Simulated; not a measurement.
# Simulated STM of Rh(110) with every third atom of each close-packed row removed, part 2 of 4

What would an STM show on Rh(110) with every third atom of each close-packed row removed at several biases?

Plane-wave DFT, PBE-D3(BJ), built-in PAW (the session's first sound run).

So far, work function, upper face (eV): step 2 (relaxing the slab) 4.51.

**3. Band densities for the images**

This step: plane-wave DFT, PBE-D3(BJ), built-in PAW; Tersoff-Hamann images.

In the Tersoff-Hamann model the current follows the density of the states between the Fermi level and the bias, at the tip's place. That density is a faint tail, so the mesh is dense, empty bands are added and converged tightly, and narrow windows give the spectrum.

Input file input.yaml:

```yaml
crystal:
  lattice:
    - [3.8, 0.0, 0.0]
    - [0.0, 8.0610173055, 0.0]
    - [0.0, 0.0, 22.374011537]
  atoms:
    - { symbol: Rh, position: [0.0, 1.7e-09, 0.3799050513] }
    - { symbol: Rh, position: [0.0, 0.3333333317, 0.3799050513] }
    - { symbol: Rh, position: [0.0, 0.6666666667, 0.3799050513] }
    - { symbol: Rh, position: [0.5, 0.1666666667, 0.4399525256] }
    - { symbol: Rh, position: [0.5, 0.5000000017, 0.4399525256] }
    - { symbol: Rh, position: [0.5, 0.8333333317, 0.4399525256] }
    - { symbol: Rh, position: [0.0, -0.0013173906, 0.4978499853] }
    - { symbol: Rh, position: [0.0, 0.3346507239, 0.4978499853] }
    - { symbol: Rh, position: [0.0, 0.6666666667, 0.5003383047] }
    - { symbol: Rh, position: [0.5, 0.1666666667, 0.5617399645] }
    - { symbol: Rh, position: [0.5, 0.5025244542, 0.5594394396] }
    - { symbol: Rh, position: [0.5, 0.8308088792, 0.5594394396] }
    - { symbol: Rh, position: [0.0, 0.0004429549, 0.6132044285] }
    - { symbol: Rh, position: [0.0, 0.3328903784, 0.6132044285] }
kpoints:
  mp_grid: { grid: [16, 8, 1] }
hamiltonian:
  xc: pbe
  dispersion: d3bj
scf:
  occupations: { method: fermi_dirac, width: 0.05 }
  convergence: { dr2_threshold: 1.0e-09 }
  n_extra_bands: 28
efield:
  axis: 3
  dipole_correction: true
  ramp_position: 0.97
  ramp_width: 0.06
output:
  band_densities:
    - { e_range: [-0.1, 0] }
    - { e_range: [-0.5, 0] }
    - { e_range: [-1.0, 0] }
    - { e_range: [0, 0.1] }
    - { e_range: [0, 0.5] }
    - { e_range: [0, 1.0] }
    - { e_range: [-2.0, -1.8] }
    - { e_range: [-1.8, -1.6] }
    - { e_range: [-1.6, -1.4] }
    - { e_range: [-1.4, -1.2] }
    - { e_range: [-1.2, -1.0] }
    - { e_range: [-1.0, -0.8] }
    - { e_range: [-0.8, -0.6] }
    - { e_range: [-0.6, -0.4] }
    - { e_range: [-0.4, -0.2] }
    - { e_range: [-0.2, 0.0] }
    - { e_range: [0.0, 0.2] }
    - { e_range: [0.2, 0.4] }
    - { e_range: [0.4, 0.6] }
    - { e_range: [0.6, 0.8] }
    - { e_range: [0.8, 1.0] }
    - { e_range: [1.0, 1.2] }
    - { e_range: [1.2, 1.4] }
    - { e_range: [1.4, 1.6] }
    - { e_range: [1.6, 1.8] }
    - { e_range: [1.8, 2.0] }
  band_residual_tolerance: 0.0001
  dos: { projected: true, e_range: [-5, 4] }
  write_potential: true
  write_density: true
  volumetric_format: npy
```

Command:

```sh
dft run input.yaml --threads 4 --pin off --max-ram 12288MiB --backend cpu --events-out ev --progress --plain --runs-dir out
```

Numbers of over 12 decimals in the logs are rounded to 6 here.

What it wrote:

```text
[...]
Crystal: 14 atoms, lattice volume = 685.358 Å³
Basis set: ecut = 420 eV, 13413 PW (Γ)
Bands: 147, of which v1, the nominal top of the filled ones, is band 119 counted from 1 (118 counted from 0)
Symmetry: 4 space group operations
[...]
k-points: 45 of 128
[...]
SCF iter   1: F=—  HF=-89636.176821 eV  |F-HF|=—  |Δ(HF+E_count)|=         —  Δρ=8.81e-3  dr2=9.77e-1  ethr=1.77e-3  p=-0.005 e·Å  D=-1.29e-3 V/Å  ΔV_dip=0.03 eV  dr2_dipole=2.76e-2  V_vac-E_F(+/−)=4.48/4.45 eV  ⟨swp⟩=8.1  Hψ=28640  notcnv=0  defer=220
[...]
SCF iter  12: F=-89636.150969 eV  HF=-89636.150969 eV  |F-HF|=7.13e-10  |Δ(HF+E_count)|=   6.18e-9  Δρ=1.69e-7  dr2=3.27e-10  ethr=1.00e-12  p=0.008 e·Å  D=2.03e-3 V/Å  ΔV_dip=-0.05 eV  dr2_dipole=2.42e-13  V_vac-E_F(+/−)=4.52/4.56 eV  ⟨swp⟩=18.5  Hψ=23575  notcnv=0
SCF 1 converged in 12 iterations: F = -89636.150969 eV  dr2 = 3.27e-10
[...]
NSCF: frozen V_eff on 16 k-points
efield: sawtooth ramp at fractional position 0.9700 (kept from the solve that this one continues, or follows in the run), width 0.0600; the density the first Hamiltonian is built on has a dipole p = 0.008 e·Å; the dipole correction subtracts the counter field D = 2.03e-3 V/Å, which shifts the + side's vacuum level by -0.05 eV against the − side's; the planar-averaged density in the ramp window peaks in size at 5.1e-6 e/Å³
WARN: The output density's exchange-correlation potential varies sharply where the density is thin. Do not read a vacuum level from v_tot or v_xc, or from such a field of the output density. On a cell that repeats whose density bears no net charge and no dipole along the vacuum's axis use v_es (v_loc + v_h of the components); under efield.dipole_correction with no amplitude use v_es + v_field, which holds any externa [...]
SCF converged after 12 iterations
Free energy (F): -89636.150969 eV
[...]
Internal energy: -89635.901931 eV  (E = F + TS)
E sigma→0 (E₀):  -89636.026450 eV
Entropy (-TS):   -0.249038 eV (-17.788 meV/atom)
Fermi energy:    3.000042 eV
Dipole field:    D = 0.002029 V/Å  (p = 0.007686 e·Å, saw-weighted, corrected)
Work function:   Φ+ = 4.5193 eV   Φ− = 4.5647 eV
[...]
--- Band table (eV; the first three rows and the last of 45) ---
  k-point 0: bands = [... 115 lower, 2.9008, 2.9144, 2.9480, 2.9852, 3.1249, 3.2435, 3.2555, 3.2565, ... 24 higher]
  k-point 1: bands = [... 115 lower, 2.9037, 2.9262, 2.9759, 3.0274, 3.0393, 3.0945, 3.1790, 3.3376, ... 24 higher]
  k-point 2: bands = [... 115 lower, 2.8455, 2.8639, 2.9460, 3.0509, 3.0849, 3.1081, 3.2124, 3.3015, ... 24 higher]
  k-point 44: bands = [... 115 lower, 2.5811, 2.5908, 2.8759, 2.9648, 2.9753, 3.0634, 3.2623, 3.5452, ... 24 higher]
--- Band densities, each state counted as filled ---
  window                                       electrons  max residual (eV)  cut levels
  e_range: [-0.1, 0]                            3.671875             3.5e-6           0
  e_range: [-0.5, 0]                           13.156250             3.5e-6           0
  e_range: [-1, 0]                             26.265625             3.5e-6           0
  e_range: [0, 0.1]                             2.921875             1.6e-5           0
  e_range: [0, 0.5]                            13.296875             3.9e-5           0
  e_range: [0, 1]                              22.000000             4.9e-5           0
  e_range: [-2, -1.8]                           4.281250             2.3e-6           0
  e_range: [-1.8, -1.6]                         4.500000             2.3e-6           0
  e_range: [-1.6, -1.4]                         4.656250             1.9e-6           0
  e_range: [-1.4, -1.2]                         3.984375             2.1e-6           0
  e_range: [-1.2, -1]                           4.453125             2.0e-6           0
  e_range: [-1, -0.8]                           5.390625             1.8e-6           0
  e_range: [-0.8, -0.6]                         4.640625             2.3e-6           0
  e_range: [-0.6, -0.4]                         5.375000             2.4e-6           0
  e_range: [-0.4, -0.2]                         4.734375             2.3e-6           0
  e_range: [-0.2, 0]                            6.125000             3.5e-6           0
  e_range: [0, 0.2]                             5.609375             2.4e-5           0
  e_range: [0.2, 0.4]                           5.046875             2.7e-5           0
  e_range: [0.4, 0.6]                           4.812500             4.8e-5           0
  e_range: [0.6, 0.8]                           4.890625             4.9e-5           0
  e_range: [0.8, 1]                             1.640625             3.9e-5           0
  e_range: [1, 1.2]                             1.171875             4.4e-5           0
  e_range: [1.2, 1.4]                           0.875000             4.0e-5           0
  e_range: [1.4, 1.6]                           0.703125             5.0e-5           0
  e_range: [1.6, 1.8]                           0.765625             4.5e-5           0
  e_range: [1.8, 2]                             0.812500             3.4e-5           0
```

Run time: 3 min. Hardware: 4 threads of Intel Xeon Platinum 8488C (Sapphire Rapids), shared host; peak memory 5.3 GiB; 12 min of CPU time.

In the SCF lines HF is the Harris–Foulkes energy and dr2 the Hartree energy of the density residual, in eV; the loop may stop once dr2 is under the threshold and the program's other checks hold. Hψ counts applications of the Hamiltonian.

Numbers from this step:

| Item | Value |
| --- | --- |
| energy at zero smearing | -89636.0265 eV |
| work function, upper face | 4.519 eV |
| dipole along the normal | 0.007686 e·Å |
| decay constant at -0.1 V | 1.180 Å⁻¹ |
| decay constant at -0.5 V | 1.188 Å⁻¹ |
| decay constant at -1 V | 1.213 Å⁻¹ |
| decay constant at +0.1 V | 1.191 Å⁻¹ |
| decay constant at +0.5 V | 1.200 Å⁻¹ |
| decay constant at +1 V | 1.024 Å⁻¹ |
| step between the vacuum levels | -0.04541 eV |

Tip height over the top atom over a1 and a2. Constant current at the density 1.786e-05 e/Å^3, sample bias +0.1 V.

Ten even steps from '0' (2.08 Å) to '9' (3.20 Å):
```
999999999999999999999999999
888888888888888888888888888
888888888888888888888888888
777777777777777777777777777
555555555555555555555555555
444444444444444444444444444
222222222222222222222222222
000111111111111111111111100
000000000111111111100000000
000111111111111111111111100
222222222222222222222222222
444444444444444444444444444
555555555555555555555555555
777777777777777777777777777
888888888888888888888888888
888888888888888888888888888
999999999999999999999999999
999999999999999999999999999
999999999999999999999999999
999999999999999999999999999
999999999999999999999999999
999999999999999999999999999
999999999999999999999999999
999999999999999999999999999
999999999999999999999999999
999999999999999999999999999
999999999999999999999999999
```
Columns: a1 from 0 to 0.963; rows upwards: a2 from 0 to 0.963.

Tip height over the top atom over a1 and a2. Constant current at the density 8.695e-06 e/Å^3, sample bias +1 V.

Ten even steps from '0' (4.57 Å) to '9' (5.21 Å):
```
888888777777777777777788888
777777776666666666667777777
666666666555555555566666666
555555554444444444445555555
444444333333333333333344444
333222222222222222222222233
111111111111111111111111111
111000000000000000000000011
000000000000000000000000000
111000000000000000000000011
111111111111111111111111111
333222222222222222222222233
444444333333333333333344444
555555554444444444445555555
666666666555555555566666666
777777776666666666667777777
888888777777777777777788888
888888888888888888888888888
999999988888888888888999999
999999999998888889999999999
999999999999999999999999999
999999999999999999999999999
999999999999999999999999999
999999999999999999999999999
999999999998888889999999999
999999988888888888888999999
888888888888888888888888888
```
Columns: a1 from 0 to 0.963; rows upwards: a2 from 0 to 0.963.

Tip height over the top atom over a1 and a2. Constant current at the density 2.438e-05 e/Å^3, sample bias -0.1 V.

Ten even steps from '_' (2.27 Å) to '@' (3.28 Å):
```
%%%%%%%%%%%%%%%%%%####################%%%%%%%%%%%%%%%%
%%%%%%%%%%%%##########************##########%%%%%%%%%%
################********++++++++********##############
****************++++++++========++++++++**************
++++++++++++++==========--------==========++++++++++++
============----------::::::::::::----------==========
::::::::::::::::::....................::::::::::::::::
................________________________..............
______________________________________________________
................________________________..............
::::::::::::::::::....................::::::::::::::::
============----------::::::::::::----------==========
++++++++++++++==========--------==========++++++++++++
****************++++++++========++++++++**************
################********++++++++********##############
%%%%%%%%%%%%##########************##########%%%%%%%%%%
%%%%%%%%%%%%%%%%%%####################%%%%%%%%%%%%%%%%
@@@@@@@@@@@@%%%%%%%%%%############%%%%%%%%%%@@@@@@@@@@
@@@@@@@@@@@@@@%%%%%%%%%%########%%%%%%%%%%@@@@@@@@@@@@
@@@@@@@@@@@@@@@@%%%%%%%%%%####%%%%%%%%%%@@@@@@@@@@@@@@
@@@@@@@@@@@@@@@@%%%%%%%%%%####%%%%%%%%%%@@@@@@@@@@@@@@
@@@@@@@@@@@@@@@@%%%%%%%%%%####%%%%%%%%%%@@@@@@@@@@@@@@
@@@@@@@@@@@@@@@@%%%%%%%%%%####%%%%%%%%%%@@@@@@@@@@@@@@
@@@@@@@@@@@@@@@@%%%%%%%%%%####%%%%%%%%%%@@@@@@@@@@@@@@
@@@@@@@@@@@@@@@@%%%%%%%%%%####%%%%%%%%%%@@@@@@@@@@@@@@
@@@@@@@@@@@@@@%%%%%%%%%%########%%%%%%%%%%@@@@@@@@@@@@
@@@@@@@@@@@@%%%%%%%%%%############%%%%%%%%%%@@@@@@@@@@
```
Columns: a1 from 0 to 0.963; rows upwards: a2 from 0 to 0.963.

Tip height over the top atom over a1 and a2. Constant current at the density 9.604e-07 e/Å^3, sample bias -0.5 V.

Values in Å, 12 rows by 16 columns, each cell a mean:
```
5.07 5.07 5.07 5.06 5.04 5.03 5.02 5.02 5.02 5.02 5.03 5.04 5.05 5.06 5.07 5.07
4.99 4.99 4.98 4.97 4.96 4.95 4.94 4.94 4.93 4.94 4.95 4.95 4.96 4.98 4.98 4.99
4.87 4.87 4.87 4.86 4.85 4.84 4.83 4.82 4.82 4.83 4.83 4.84 4.85 4.86 4.87 4.87
4.79 4.79 4.78 4.77 4.76 4.75 4.75 4.74 4.74 4.74 4.75 4.76 4.77 4.78 4.78 4.79
4.82 4.81 4.81 4.80 4.79 4.78 4.77 4.77 4.77 4.77 4.78 4.79 4.80 4.80 4.81 4.82
4.93 4.92 4.92 4.91 4.90 4.89 4.88 4.88 4.87 4.88 4.88 4.89 4.90 4.91 4.92 4.93
5.03 5.03 5.02 5.01 5.00 4.99 4.98 4.98 4.98 4.98 4.99 5.00 5.01 5.02 5.03 5.03
5.10 5.10 5.09 5.08 5.07 5.06 5.04 5.04 5.04 5.04 5.05 5.06 5.07 5.08 5.09 5.10
5.13 5.13 5.12 5.11 5.09 5.08 5.07 5.06 5.06 5.06 5.07 5.08 5.10 5.11 5.12 5.13
5.14 5.14 5.13 5.11 5.10 5.08 5.06 5.06 5.05 5.06 5.07 5.09 5.10 5.12 5.13 5.14
5.14 5.14 5.13 5.11 5.10 5.08 5.07 5.06 5.05 5.06 5.07 5.09 5.10 5.12 5.13 5.14
5.12 5.12 5.11 5.10 5.09 5.07 5.06 5.05 5.05 5.06 5.07 5.08 5.09 5.11 5.12 5.12
```
Columns: a1 from 0 to 0.963; rows upwards: a2 from 0 to 0.963.

Density over a1 and a2. Constant height 5 Å over the top atom, sample bias +0.1 V.

Values in units of 1e-7 e/Å³, 12 rows by 16 columns, each cell a mean:
```
1.6 1.6 1.7 1.7 1.7 1.8 1.8 1.8 1.8 1.8 1.8 1.7 1.7 1.7 1.6 1.6
1.1 1.1 1.1 1.2 1.2 1.2 1.2 1.3 1.3 1.3 1.2 1.2 1.2 1.2 1.1 1.1
0.7 0.7 0.7 0.7 0.7 0.8 0.8 0.8 0.8 0.8 0.8 0.8 0.7 0.7 0.7 0.7
0.5 0.5 0.5 0.5 0.5 0.5 0.5 0.5 0.5 0.5 0.5 0.5 0.5 0.5 0.5 0.5
0.5 0.5 0.5 0.6 0.6 0.6 0.6 0.6 0.6 0.6 0.6 0.6 0.6 0.6 0.5 0.5
0.9 0.9 0.9 0.9 0.9 0.9 1.0 1.0 1.0 1.0 1.0 0.9 0.9 0.9 0.9 0.9
1.3 1.4 1.4 1.4 1.4 1.5 1.5 1.5 1.5 1.5 1.5 1.5 1.4 1.4 1.4 1.4
1.8 1.8 1.9 1.9 1.9 2.0 2.0 2.0 2.0 2.0 2.0 2.0 1.9 1.9 1.9 1.8
2.2 2.2 2.2 2.3 2.3 2.3 2.4 2.4 2.4 2.4 2.4 2.3 2.3 2.2 2.2 2.2
2.3 2.3 2.4 2.4 2.4 2.5 2.5 2.5 2.5 2.5 2.5 2.5 2.4 2.4 2.3 2.3
2.3 2.3 2.3 2.4 2.4 2.4 2.5 2.5 2.5 2.5 2.4 2.4 2.4 2.3 2.3 2.3
2.1 2.1 2.1 2.1 2.2 2.2 2.2 2.3 2.3 2.3 2.2 2.2 2.2 2.1 2.1 2.1
```
Columns: a1 from 0 to 0.963; rows upwards: a2 from 0 to 0.963.

Local density of states 4 A over the top atom against energy, zero at the Fermi level; values in e/(Å³ eV):

| energy (eV) | mean over the cell | over Rh (atom 13) |
| --- | --- | --- |
| -1.90 | 2.8e-6 | 3.7e-6 |
| -1.70 | 4.9e-6 | 6.4e-6 |
| -1.50 | 6.3e-6 | 9.8e-6 |
| -1.30 | 6.3e-6 | 9.7e-6 |
| -1.10 | 1.2e-5 | 1.8e-5 |
| -0.90 | 1.1e-5 | 1.6e-5 |
| -0.70 | 1.8e-5 | 2.5e-5 |
| -0.50 | 2.5e-5 | 3.7e-5 |
| -0.30 | 1.9e-5 | 2.7e-5 |
| -0.10 | 2.2e-5 | 3.3e-5 |
| -0.05 | 2.3e-5 | 3.6e-5 |
| 0.05 | 1.6e-5 | 2.2e-5 |
| 0.10 | 1.5e-5 | 2.0e-5 |
| 0.30 | 1.8e-5 | 4.0e-5 |
| 0.50 | 4.9e-5 | 8.6e-5 |
| 0.70 | 1.6e-4 | 2.3e-4 |
| 0.90 | 1.0e-4 | 1.6e-4 |
| 1.10 | 7.1e-5 | 1.0e-4 |
| 1.30 | 6.8e-5 | 9.3e-5 |
| 1.50 | 4.8e-5 | 6.9e-5 |
| 1.70 | 3.9e-5 | 5.5e-5 |
| 1.90 | 8.1e-5 | 1.1e-4 |

States from 0 to 0.1 eV. The planar mean of the window's density by height over the top atom:

| height over the top atom (Å) | planar mean of the window's density (e/Å³) |
| --- | --- |
| 1.50 | 7.2e-4 |
| 1.75 | 3.8e-4 |
| 2.00 | 2.0e-4 |
| 2.25 | 1.1e-4 |
| 2.50 | 5.9e-5 |
| 2.75 | 3.2e-5 |
| 3.00 | 1.8e-5 |
| 3.25 | 9.8e-6 |
| 3.50 | 5.4e-6 |
| 3.75 | 3.0e-6 |
| 4.00 | 1.6e-6 |
| 4.25 | 9.1e-7 |
| 4.50 | 5.0e-7 |
| 4.75 | 2.8e-7 |
| 5.00 | 1.5e-7 |
| 5.25 | 8.4e-8 |
| 5.50 | 4.6e-8 |
| 5.75 | 2.6e-8 |
| 6.00 | 1.4e-8 |
| 6.25 | 7.9e-9 |
| 6.50 | 4.4e-9 |
| 6.75 | 2.5e-9 |
| 7.00 | 1.4e-9 |

Projected DOS per atom over height of the atomic layer and energy from the Fermi level. Layers: Rh3 Rh3 Rh3 Rh3 Rh2 from below.

Ten even steps from '_' (0.16 states/eV) to '@' (2.52 states/eV), each cell a mean:
```
__________
__________
__________
__________
__________
__________
__________
::::::----
######++**
@@##++%%%%
%%**==##%%
%%++++##@@
##======##
@@--++==%%
##==++++%%
%%**++####
##******++
****==**##
++##==**##
::++--++--
--****++::
..++%%==..
```
Columns: height of the atomic layer (Å) from 8.5 to 13.7 (not evenly spaced); rows upwards: energy from the Fermi level (eV) from -4.97 to 3.92.

Band density in the cb plane at fractional x = 0.000, with atoms of Rh within 0.2 Å of it.

Values in units of 1e-2 Å⁻³, 12 rows by 16 columns, each cell a mean:
```
0.0 0.0 0.0 0.0 0.3 3.8 5.2 0.5 5.6 1.7 2.7 5.8 0.6 0.0 0.0 0.0
0.0 0.0 0.0 0.0 0.2 0.6 0.6 0.1 0.7 0.2 0.5 1.5 0.3 0.0 0.0 0.0
0.0 0.0 0.0 0.0 0.3 1.5 1.3 0.2 1.4 0.6 0.1 0.2 0.1 0.0 0.0 0.0
0.0 0.0 0.0 0.0 0.7 7.9 9.0 0.8 7.2 3.6 0.1 0.1 0.0 0.0 0.0 0.0
0.0 0.0 0.0 0.0 0.6 5.5 5.8 0.6 5.2 2.6 0.1 0.1 0.0 0.0 0.0 0.0
0.0 0.0 0.0 0.0 0.2 0.6 0.5 0.1 0.6 0.2 0.2 0.4 0.1 0.0 0.0 0.0
0.0 0.0 0.0 0.0 0.2 1.1 1.4 0.2 1.6 0.5 0.9 2.7 0.4 0.0 0.0 0.0
0.0 0.0 0.0 0.0 0.4 5.6 7.2 0.6 6.7 1.8 3.4 7.9 0.6 0.0 0.0 0.0
0.0 0.0 0.0 0.0 0.3 5.0 4.3 0.5 5.4 1.8 2.8 6.5 0.6 0.0 0.0 0.0
0.0 0.0 0.0 0.0 0.1 0.7 0.5 0.1 0.6 0.3 0.4 0.9 0.2 0.0 0.0 0.0
0.0 0.0 0.0 0.0 0.2 1.5 1.1 0.2 1.4 0.6 1.0 2.1 0.3 0.0 0.0 0.0
0.0 0.0 0.0 0.0 0.4 6.5 6.4 0.6 6.5 1.9 3.4 8.7 0.7 0.0 0.0 0.0
```
Columns run along c (16.0 Å, from fractional 0.12 to 0.84 of the cell), rows up along b (8.1 Å). Atoms in or near the plane, at fractional coordinates: Rh at (0.38, 0.00), Rh at (0.38, 0.33), Rh at (0.38, 0.67), Rh at (0.50, 0.00), Rh at (0.50, 0.33), Rh at (0.50, 0.67), Rh at (0.61, 0.00), Rh at (0.61, 0.33).

Band density in the cb plane at fractional x = 0.000, with atoms of Rh within 0.2 Å of it.

Ten steps, logarithmic in the rise over the least value, from '0' (0.00 Å⁻³) to '9' (0.66 Å⁻³), each cell a mean:
```
00000000000124688863247886325789753100000000
00000000000013566752136665313678742100000000
00000000000012344421023333112356532100000000
00000000000011222210001221001233321000000000
00000000000012345431013443211122210000000000
00000000000124577752136666421111100000000000
00000000000135789974158888531000000000000000
00000000000135799974158888531000000000000000
00000000000124677753146666421111100000000000
00000000000112345531023443211112110000000000
00000000000011222220001221001233321000000000
00000000000012333321013332112355532100000000
00000000000013566652136665213578742100000000
00000000000124688863147886315789753100000000
00000000000124689963146885225899753100000000
00000000000024687863147786315898742100000000
00000000000013466642135554213676432100000000
00000000000011233320012222101333221000000000
00000000000011233320012222001232211000000000
00000000000012455541125554213676432100000000
00000000000023687863147776314898642100000000
00000000000124689963147885225899753100000000
```
Columns run along c (16.0 Å, from fractional 0.12 to 0.84 of the cell), rows up along b (8.1 Å). Atoms in or near the plane, at fractional coordinates: Rh at (0.38, 0.00), Rh at (0.38, 0.33), Rh at (0.38, 0.67), Rh at (0.50, 0.00), Rh at (0.50, 0.33), Rh at (0.50, 0.67), Rh at (0.61, 0.00), Rh at (0.61, 0.33).

[end of part 2 of 4]

[Logs are printed without paths, hosts, clocks, repeated set-up lines and the standing remarks that a program may print on its own settings, such as how far it seeks lower states.]

[Hosts, paths, dates, database ids (printed as entryN), source tags and the programs' standing remarks are cut or masked in the printed files.]
